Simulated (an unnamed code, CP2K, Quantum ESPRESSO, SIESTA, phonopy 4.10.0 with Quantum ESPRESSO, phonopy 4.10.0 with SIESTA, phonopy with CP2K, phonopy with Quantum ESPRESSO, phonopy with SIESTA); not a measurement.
# Y2NF2 (P-3m1): frozen phonons in the unit cell

Is this structure of Y2NF2 (P-3m1) stable at the zone centre, and do the programs agree?

Main program and level: Quantum ESPRESSO 7.5; DFT LDA, scalar-relativistic, plane waves, PseudoDojo norm-conserving pseudopotentials (first level).

Report form: the programs' logs are mostly left out.

## Step 1: Set-up

The cell holds 5 atoms: 1 N, 2 Y and 2 F. Cell: a = 3.600 Å, b = 3.600 Å, c = 20.000 Å, α = 90.0°, β = 90.0°, γ = 120.0°. Vacuum lies along c.

## Step 2: A probe with smearing

A cheap run with smearing and empty bands tells whether the crystal has a gap, which sets the smearing width and the k meshes later on.

This step: DFT LDA, scalar-relativistic, plane waves, PAW; PAW set soft_1 (unnamed code).

The input, input.yaml:

```yaml
crystal:
  lattice:
    - [3.6, 0.0, 0.0]
    - [-1.8, 3.11769, 0.0]
    - [0.0, 0.0, 20.0]
  atoms:
    - { symbol: "N", position: [0.0, 0.0, 0.5] }
    - { symbol: "Y", position: [0.333333, 0.666667, 0.56] }
    - { symbol: "Y", position: [0.666667, 0.333333, 0.44] }
    - { symbol: F, position: [0.666667, 0.333333, 0.6175] }
    - { symbol: F, position: [0.333333, 0.666667, 0.3825] }
kpoints:
  mp_grid: { grid: [6, 6, 1] }
hamiltonian:
  xc: lda
  pseudopotentials: { kind: paw, paw: { folder: soft_1 }, xc_functional: pbe }
scf:
  occupations: { method: gaussian, width: 0.1 }
output:
  forces: true
  stress: true
  eigenvalues: true
```

On the command line:

```sh
$ dft run input.yaml --threads 4 --pin off --max-ram 9216MiB --backend cpu --events-out ev --progress --plain --runs-dir out
```

Elapsed: 1.2 s, on 4 threads of Arm Neoverse V1, shared host; peak memory 0.47 GiB.

Worked out from the results:

| Item | Value |
| --- | --- |
| gap on the k-mesh | 0 eV |
| area per atom | 2.245 Å² |

No gap opens on this mesh, so smearing is kept.

## Step 3: The level's own cell, Quantum ESPRESSO LDA

A level has its own equilibrium cell, which is sought here; levels that aren't relaxed below take the first one's cell. Plane waves with PseudoDojo NC potentials: the basis doesn't move with the atoms and converges with the cutoff.

This step: DFT LDA, scalar-relativistic, plane waves, PseudoDojo norm-conserving pseudopotentials (Quantum ESPRESSO 7.5).

The input, relax.py:

```python
import os
import numpy as np
from ase.io import read, write
from ase.calculators.espresso import Espresso, EspressoProfile
from ase.constraints import FixSymmetry
from ase.optimize import BFGS
from ase.filters import FrechetCellFilter

def calculator(label):
    return Espresso(profile=EspressoProfile(command='mpirun -n 4 pw.x -nk 4', pseudo_dir=os.path.abspath('pseudo')), directory=label,
                    pseudopotentials={'N': 'N.upf', 'Y': 'Y.upf', 'F': 'F.upf'}, kpts=(12, 12, 1),
                    input_data=dict(ecutwfc=88.0, ecutrho=352.0, occupations='smearing', smearing='fd', degauss=0.00735, conv_thr=1e-10,
                                    mixing_beta=0.7, electron_maxstep=200, tprnfor=True, tstress=True, disk_io='none'))

atoms = read('POSCAR')
atoms.set_constraint(FixSymmetry(atoms, symprec=1e-3))
atoms.calc = calculator('relax')
opt = BFGS(FrechetCellFilter(atoms, mask=[1, 1, 0, 0, 0, 1]), trajectory='relax.traj')
if not opt.run(fmax=0.002, steps=80):
    raise RuntimeError('relaxation not converged')
print('cell', atoms.cell.cellpar().round(4), 'volume per atom', round(atoms.get_volume() / len(atoms), 4))
```

The input, POSCAR:

```
N  Y  F 
 1.0000000000000000
     3.6000000000000001    0.0000000000000000    0.0000000000000000
    -1.8000000000000000    3.1176900000000001    0.0000000000000000
     0.0000000000000000    0.0000000000000000   20.0000000000000000
 N   Y   F  
   1   2   2
Direct
  0.0000000000000000  0.0000000000000000  0.5000000000000000
  0.3333330000000000  0.6666670000000000  0.5600000000000001
  0.6666670000000001  0.3333330000000000  0.4400000000000001
  0.6666670000000001  0.3333330000000000  0.6175000000000002
  0.3333330000000000  0.6666670000000000  0.3825000000000001
```

On the command line:

```sh
$ python relax.py
```

Step by step:

| step | energy less that of the first step (eV) | largest force (eV/Å) | volume (Å³) |
| --- | --- | --- | --- |
| 1 | 0.0000 | 1.4668 | 224.47 |
| 2 | -0.0937 | 0.9581 | 222.89 |
| 3 | -0.2650 | 0.6546 | 215.97 |
| 4 | -0.3042 | 0.7107 | 213.82 |
| 5 | -0.4768 | 0.5639 | 199.69 |
| 6 | -0.4881 | 0.4079 | 199.42 |
| 7 | -0.5026 | 0.3867 | 199.51 |
| 8 | -0.5154 | 0.3715 | 199.45 |
| 9 | -0.5216 | 0.1684 | 199.26 |
| 10 | -0.5226 | 0.0314 | 199.11 |
| 11 | -0.5227 | 0.0025 | 199.07 |
| 12 | -0.5227 | 0.0002 | 199.06 |

| cell as run | before | after | change |
| --- | --- | --- | --- |
| a (Å) | 3.600 | 3.390 | -5.8 % |
| b (Å) | 3.600 | 3.390 | -5.8 % |

The atoms that moved most (Å, along periodic axes as changes of fractional coordinates times the final cell, across vacuum about the mean position):

```
atom     dx     dy      dz  length
  F4  0.000  0.000   0.177   0.177
  F5  0.000  0.000  -0.177   0.177
  Y3  0.000  0.000  -0.116   0.116
  Y2  0.000  0.000   0.116   0.116
```

The relaxed structure:

```cif
data_structure
_symmetry_space_group_name_H-M 'P 1'
_symmetry_Int_Tables_number 1
_cell_length_a 3.3901
_cell_length_b 3.3901
_cell_length_c 20.0000
_cell_angle_alpha 90.000
_cell_angle_beta 90.000
_cell_angle_gamma 120.000
_cell_volume 199.06
loop_
_atom_site_label
_atom_site_type_symbol
_atom_site_fract_x
_atom_site_fract_y
_atom_site_fract_z
_atom_site_occupancy
N1 N 0.00000 0.00000 0.50000 1
Y2 Y 0.33333 0.66667 0.56579 1
Y3 Y 0.66667 0.33333 0.43421 1
F4 F 0.66667 0.33333 0.62634 1
F5 F 0.33333 0.66667 0.37366 1
```

Worked out from the results:

| Item | Value |
| --- | --- |
| area per atom | 1.991 Å² |

The cutoff is raised for this step, since the stress converges more slowly than the forces and a low one would shrink the cell.

## Step 4: Displaced cells, Quantum ESPRESSO LDA (own cell)

At the zone centre all cells move alike, so single atoms of the unit cell are moved, by 0.03 Å along the few directions that symmetry leaves unlike.

The input, forces.py:

```python
import os
import numpy as np
from ase.io import read, write
from ase.calculators.espresso import Espresso, EspressoProfile
from glob import glob

def calculator(label):
    return Espresso(profile=EspressoProfile(command='mpirun -n 4 pw.x -nk 4', pseudo_dir=os.path.abspath('pseudo')), directory=label,
                    pseudopotentials={'N': 'N.upf', 'Y': 'Y.upf', 'F': 'F.upf'}, kpts=(12, 12, 1),
                    input_data=dict(ecutwfc=72.0, ecutrho=288.0, occupations='smearing', smearing='fd', degauss=0.00735, conv_thr=1e-10,
                                    mixing_beta=0.7, electron_maxstep=200, tprnfor=True, tstress=False, disk_io='none'))

forces = []
for name in sorted(glob('POSCAR-*')):
    atoms = read(name, format='vasp')
    atoms.calc = calculator(name.replace('POSCAR', 'disp'))
    forces.append(atoms.get_forces())
    print(name, 'energy', round(atoms.get_potential_energy(), 6), 'eV  largest force', round(float(abs(forces[-1]).max()), 5), 'eV/A', flush=True)
np.save('forces.npy', np.array(forces))
```

The input, POSCAR:

```
N  Y  F 
 1.0000000000000000
     3.3901107570197442    0.0000000000000000    0.0000000000000000
    -1.6950553785098721    2.9359220372219932    0.0000000000000000
     0.0000000000000000    0.0000000000000000   20.0000000000000000
 N   Y   F  
   1   2   2
Direct
  0.0000000000000000  0.0000000000000000  0.5000000000000000
  0.3333333333333333  0.6666666666666666  0.5657872000000000
  0.6666666666666666  0.3333333333333333  0.4342128000000000
  0.6666666666666666  0.3333333333333333  0.6263408000000000
  0.3333333333333333  0.6666666666666666  0.3736592000000001
```

The input, displace.py:

```python
import phonopy
from phonopy.interface.calculator import read_crystal_structure, write_supercells_with_displacements

cell, info = read_crystal_structure('POSCAR', interface_mode='vasp')
ph = phonopy.Phonopy(cell, supercell_matrix=[1, 1, 1], primitive_matrix='P')
ph.generate_displacements(distance=0.03, is_diagonal=False)
write_supercells_with_displacements('vasp', ph.supercell, ph.supercells_with_displacements)
ph.save('phonopy_disp.yaml')
print(len(ph.supercells_with_displacements), 'displaced supercells of', len(ph.supercell), 'atoms')
```

On the command line:

```sh
$ python displace.py
$ python forces.py
```

The largest force components lie between 0.13 and 0.63 eV/Å.

## Step 5: Force constants by phonopy, Quantum ESPRESSO LDA (own cell)

Forces over shifts give the constants, symmetry fills in the rest, and the drift of the forces is removed so that the acoustic modes vanish at Γ.

The input, phonons.py:

```python
import numpy as np
import phonopy

ph = phonopy.load('phonopy_disp.yaml', produce_fc=False, is_nac=False)
f = np.load('forces.npy')
ph.forces = f - f.mean(axis=1, keepdims=True)
ph.produce_force_constants()
ph.symmetrize_force_constants()
ph.run_qpoints([[0, 0, 0]])
print('THz', np.round(ph.qpoints.frequencies[0], 3))
ph.set_irreps([0, 0, 0], degeneracy_tolerance=0.05)
ph.show_irreps()
```

On the command line:

```sh
$ python phonons.py
```

Worked out from the results:

```yaml
highest_optical_zone_centre_mode_no_lo_to_term: 484.8 cm⁻¹
lowest_optical_zone_centre_mode: 134.1 cm⁻¹
```

No LO-TO term; unit eigenvectors of the mass-weighted matrix. Modes at Γ, with each element's share of the kinetic energy:

```
mode  frequency (cm⁻¹)  N %  Y %  F %
   1               0.0    6   77   17
   2               0.0    6   77   17
   3               0.0    6   77   17
   4             134.1    0   81   19
   5             134.1    0   81   19
   6             211.8    0   67   33
   7             267.7    0   19   81
   8             267.7    0   19   81
   9             273.4    0   16   83
  10             273.4    0   16   83
  11             370.2   11   10   79
  12             403.4    0   33   67
  13             474.1   93    6    0
  14             474.1   93    6    0
  15             484.8   83   12    4
```

Displacements in mode 4 (134.1 cm⁻¹), the largest set to 1:
```
N1   0.00  0.00  0.00
Y2  -0.31 -0.95  0.00
Y3   0.31  0.95  0.00
F4  -0.32 -1.00  0.00
F5   0.32  1.00  0.00
```

Displacements in mode 9 (273.4 cm⁻¹), the largest set to 1:
```
N1   0.00 -0.12  0.00
Y2  -0.01 -0.20  0.00
Y3  -0.01 -0.20  0.00
F4   0.03  1.00  0.00
F5   0.03  1.00  0.00
```

The lowest optical mode at Γ lies at 134 cm⁻¹.

## Step 6: Relaxing the atoms, SIESTA LDA DZP

The cell is kept, and the atoms are brought to rest at this level, so that the force constants belong to its own geometry. Strictly confined atomic orbitals (DZP) keep the basis small; forces then carry an error of the basis and a ripple from the real-space grid.

This step: DFT LDA, numerical atomic orbitals (DZP), PseudoDojo norm-conserving pseudopotentials converted to PSML (SIESTA 5.4.2).

The input, relax.py:

```python
import os
import numpy as np
from ase.io import read, write
from ase.units import Rydberg
from ase.calculators.siesta import Siesta
from ase.calculators.siesta.parameters import Species
from ase.constraints import FixSymmetry
from ase.optimize import BFGS

def calculator(label):
    return Siesta(label='siesta', directory=label, command='mpirun -n 4 siesta < PREFIX.fdf > PREFIX.out', xc='PW92', basis_set='DZP',
                  energy_shift=0.005 * Rydberg, mesh_cutoff=800 * Rydberg, spin='non-polarized', pseudo_path=os.path.abspath('pseudo'), symlink_pseudos=True,
                  species=[Species(symbol=e, basis_set='DZP', pseudopotential=e + '.psml') for e in ['N', 'Y', 'F']],
                  fdf_arguments={'kgrid.MonkhorstPack': ['12 0 0 0.0', '0 12 0 0.0', '0 0 1 0.0'], 'SCF.DM.Tolerance': 1e-6, 'MaxSCFIterations': 200, 'SCF.MustConverge': True,
                                 'ElectronicTemperature': '0.1 eV', 'SCF.Mixer.Weight': 0.2, 'SCF.Mixer.History': 8, 'Diag.ParallelOverK': True,
                                 'Grid.CellSampling': ['0.5 0.5 0.0', '0.5 0.0 0.5', '0.0 0.5 0.5']})

atoms = read('POSCAR')
atoms.set_constraint(FixSymmetry(atoms, symprec=1e-3))
atoms.calc = calculator('relax')
opt = BFGS(atoms, trajectory='relax.traj')
if not opt.run(fmax=0.002, steps=80):
    raise RuntimeError('relaxation not converged')
print('cell', atoms.cell.cellpar().round(4), 'volume per atom', round(atoms.get_volume() / len(atoms), 4))
```

POSCAR is that of step 4.

On the command line:

```sh
$ python relax.py
```

The steps of the relaxation:

```csv
step,energy less that of the first step (eV),largest force (eV/Å)
1,0.0000,0.2314
2,-0.0012,0.1353
3,-0.0020,0.0652
4,-0.0021,0.0623
5,-0.0026,0.0346
6,-0.0027,0.0150
7,-0.0027,0.0011
```

The atoms that moved most (Å):

```
atom     dx     dy      dz  length
  Y3  0.000  0.000  -0.012   0.012
  Y2  0.000  0.000   0.012   0.012
  F5  0.000  0.000  -0.011   0.011
  F4  0.000  0.000   0.011   0.011
```

Final coordinates:

```
CELL_PARAMETERS angstrom
3.39011 0.00000 0.00000
-1.69506 2.93592 0.00000
0.00000 0.00000 20.00000
ATOMIC_POSITIONS crystal
N 0.00000 0.00000 0.50000
Y 0.33333 0.66667 0.56637
Y 0.66667 0.33333 0.43363
F 0.66667 0.33333 0.62691
F 0.33333 0.66667 0.37309
```

The free energy falls by 0.5 meV an atom, and the optimiser's largest gradient ends at 0.001 eV/Å.

## Step 7: Displaced cells, SIESTA LDA DZP

The input, forces.py:

```python
import os
import numpy as np
from ase.io import read, write
from ase.units import Rydberg
from ase.calculators.siesta import Siesta
from ase.calculators.siesta.parameters import Species
from glob import glob

def calculator(label):
    return Siesta(label='siesta', directory=label, command='mpirun -n 4 siesta < PREFIX.fdf > PREFIX.out', xc='PW92', basis_set='DZP',
                  energy_shift=0.005 * Rydberg, mesh_cutoff=800 * Rydberg, spin='non-polarized', pseudo_path=os.path.abspath('pseudo'), symlink_pseudos=True,
                  species=[Species(symbol=e, basis_set='DZP', pseudopotential=e + '.psml') for e in ['N', 'Y', 'F']],
                  fdf_arguments={'kgrid.MonkhorstPack': ['12 0 0 0.0', '0 12 0 0.0', '0 0 1 0.0'], 'SCF.DM.Tolerance': 1e-6, 'MaxSCFIterations': 200, 'SCF.MustConverge': True,
                                 'ElectronicTemperature': '0.1 eV', 'SCF.Mixer.Weight': 0.2, 'SCF.Mixer.History': 8, 'Diag.ParallelOverK': True,
                                 'Grid.CellSampling': ['0.5 0.5 0.0', '0.5 0.0 0.5', '0.0 0.5 0.5']})

forces = []
for name in sorted(glob('POSCAR-*')):
    atoms = read(name, format='vasp')
    atoms.calc = calculator(name.replace('POSCAR', 'disp'))
    forces.append(atoms.get_forces())
    print(name, 'energy', round(atoms.get_potential_energy(), 6), 'eV  largest force', round(float(abs(forces[-1]).max()), 5), 'eV/A', flush=True)
np.save('forces.npy', np.array(forces))
```

The input, POSCAR:

```
N  Y  F 
 1.0000000000000000
     3.3901107570197442    0.0000000000000000    0.0000000000000000
    -1.6950553785098721    2.9359220372219932    0.0000000000000000
     0.0000000000000000    0.0000000000000000   20.0000000000000000
 N   Y   F  
   1   2   2
Direct
  0.0000000000000000  0.0000000000000000  0.5000000000000000
  0.3333333333333333  0.6666666666666666  0.5663694000000000
  0.6666666666666666  0.3333333333333333  0.4336306000000000
  0.6666666666666666  0.3333333333333333  0.6269139000000000
  0.3333333333333333  0.6666666666666666  0.3730861000000000
```

displace.py is that of step 4.

On the command line:

```sh
$ python displace.py
$ python forces.py
```

Worked out from the results:

- net force left over, by displaced cell: 1.40e-4, 2.60e-4, 2.40e-4, 1.20e-4, 2.60e-4, 5.30e-4, 7.40e-4, 4.70e-4 eV/Å

The largest force components lie between 0.15 and 0.67 eV/Å.

## Step 8: From forces to phonons, SIESTA LDA DZP

phonons.py is that of step 5.

On the command line:

```sh
$ python phonons.py
```

Numbers from this step:

```yaml
highest_optical_zone_centre_mode_no_lo_to_term: 504.7 cm⁻¹
lowest_optical_zone_centre_mode: 136.1 cm⁻¹
```

No LO-TO term; unit eigenvectors of the mass-weighted matrix. Modes at Γ, with each element's share of the kinetic energy:

| mode | frequency (cm⁻¹) | N % | Y % | F % |
| --- | --- | --- | --- | --- |
| 1 | 0.0 | 6 | 77 | 17 |
| 2 | 0.0 | 6 | 77 | 17 |
| 3 | 0.0 | 6 | 77 | 17 |
| 4 | 136.1 | 0 | 81 | 19 |
| 5 | 136.1 | 0 | 81 | 19 |
| 6 | 214.1 | 0 | 67 | 33 |
| 7 | 284.2 | 0 | 19 | 81 |
| 8 | 284.2 | 0 | 19 | 81 |
| 9 | 289.7 | 1 | 16 | 83 |
| 10 | 289.7 | 1 | 16 | 83 |
| 11 | 380.9 | 11 | 10 | 79 |
| 12 | 416.2 | 0 | 33 | 67 |
| 13 | 492.7 | 93 | 7 | 0 |
| 14 | 492.7 | 93 | 7 | 0 |
| 15 | 504.7 | 83 | 13 | 5 |

The highest optical mode goes from 485 cm⁻¹ in the first level to 505 cm⁻¹ in the same cell.

## Step 9: Side by side: Quantum ESPRESSO LDA PseudoDojo 72 (own cell) and SIESTA LDA DZP

Modes are matched by rank at each shared wavevector, so modes of unlike symmetry can be paired where their order differs.

Numbers from this step:

| Item | Value |
| --- | --- |
| root-mean-square difference | 14.3 cm⁻¹ |
| largest difference | 19.94 cm⁻¹ |

Mode numbers are those of the first run; the acoustic modes at Γ are left out. Frequencies side by side, by row:

```csv
q (reciprocal lattice),mode,Quantum ESPRESSO LDA PseudoDojo 72 (own cell) (cm⁻¹),SIESTA LDA DZP (cm⁻¹)
0 0 0,4,134.1,136.1
0 0 0,5,134.1,136.1
0 0 0,6,211.8,214.1
0 0 0,7,267.7,284.2
0 0 0,8,267.7,284.2
0 0 0,9,273.4,289.7
0 0 0,10,273.4,289.7
0 0 0,11,370.2,380.9
0 0 0,12,403.4,416.2
0 0 0,13,474.1,492.7
0 0 0,14,474.1,492.7
0 0 0,15,484.8,504.7
```

The largest difference on the solved modes is 19.9 cm⁻¹, 4.1 % of the first level's highest frequency, between 485 and 505 cm⁻¹ as paired by rank.

## Step 10: Atoms to rest in the given cell, CP2K LDA DZVP-MOLOPT-SR-GTH

The cell is kept, and the atoms are brought to rest at this level, so that the force constants belong to its own geometry. Gaussian orbitals (DZVP-MOLOPT-SR-GTH) carry the states and a plane-wave grid the density; both limit the forces.

This step: DFT LDA, Gaussian and plane waves, DZVP-MOLOPT-SR-GTH basis, GTH pseudopotentials (CP2K 2026.2).

The input, relax.py:

```python
import os
import numpy as np
from ase.io import read, write
from ase.units import Rydberg
from ase.calculators.cp2k import CP2K
from ase.constraints import FixSymmetry
from ase.optimize import BFGS

INP = '''&FORCE_EVAL
 &DFT
  &XC
   &XC_FUNCTIONAL PADE
   &END
  &END
  &MGRID
   REL_CUTOFF 60
  &END
  &QS
   EPS_DEFAULT 1E-12
  &END
  &KPOINTS
   SCHEME MONKHORST-PACK 12 12 1
   GAMMA_CENTERED T
  &END
  &SCF
   EPS_SCF 2E-8
   SCF_GUESS ATOMIC
   ADDED_MOS 10
   &DIAGONALIZATION
   &END
   &MIXING
    METHOD BROYDEN_MIXING
    ALPHA 0.2
    NBUFFER 10
   &END
   &SMEAR
    METHOD FERMI_DIRAC
    ELECTRONIC_TEMPERATURE 1160
   &END
  &END
 &END
&END'''

def calculator(label):
    return CP2K(command='mpirun -n 4 cp2k.psmp -s', label=label, xc=None, basis_set='DZVP-MOLOPT-SR-GTH', basis_set_file='BASIS_MOLOPT',
                potential_file='GTH_POTENTIALS', pseudo_potential='GTH-PADE', cutoff=1200 * Rydberg, max_scf=200,
                stress_tensor=False, print_level='MEDIUM', inp=INP)

atoms = read('POSCAR')
atoms.set_constraint(FixSymmetry(atoms, symprec=1e-3))
atoms.calc = calculator('relax')
opt = BFGS(atoms, trajectory='relax.traj')
if not opt.run(fmax=0.002, steps=80):
    raise RuntimeError('relaxation not converged')
print('cell', atoms.cell.cellpar().round(4), 'volume per atom', round(atoms.get_volume() / len(atoms), 4))
```

The input, POSCAR:

```
N  Y  F 
 1.0000000000000000
     3.3901107570197442    0.0000000000000000    0.0000000000000000
    -1.6950553785098721    2.9359220372219932    0.0000000000000000
     0.0000000000000000    0.0000000000000000   20.0000000000000000
 N   Y   F  
   1   2   2
Direct
  0.0000000000000000  0.0000000000000000  0.5000000000000000
  0.3333333333333333  0.6666666666666666  0.5657872000000000
  0.6666666666666666  0.3333333333333333  0.4342128000000000
  0.6666666666666666  0.3333333333333333  0.6263408000000000
  0.3333333333333333  0.6666666666666666  0.3736592000000001
```

On the command line:

```sh
$ python relax.py
```

Step by step:

```csv
step,energy less that of the first step (eV),largest force (eV/Å)
1,0.0000,0.0442
2,-0.0001,0.0430
3,-0.0005,0.0302
4,-0.0006,0.0221
5,-0.0006,0.0014
```

The atoms that moved most (Å):

```csv
atom,dx,dy,dz,length
F4,0.000,0.000,-0.011,0.011
F5,0.000,0.000,0.011,0.011
```

The relaxed structure:

```
CELL_PARAMETERS angstrom
3.39011 0.00000 0.00000
-1.69506 2.93592 0.00000
0.00000 0.00000 20.00000
ATOMIC_POSITIONS crystal
N 0.00000 0.00000 0.50000
Y 0.33333 0.66667 0.56556
Y 0.66667 0.33333 0.43444
F 0.66667 0.33333 0.62581
F 0.33333 0.66667 0.37419
```

The free energy falls by 0.1 meV an atom, and the optimiser's largest gradient ends at 0.001 eV/Å.

(Part 1 of 2 ends here.)

[Host names and launcher messages were left out of these logs when they were recorded.]

[Logs are printed without paths, hosts, clocks, repeated set-up lines and the standing remarks that a program may print on its own settings, such as how far it seeks lower states.]

[Hosts, paths, dates, database ids (printed as entryN), source tags and the programs' standing remarks are cut or masked in the printed files.]
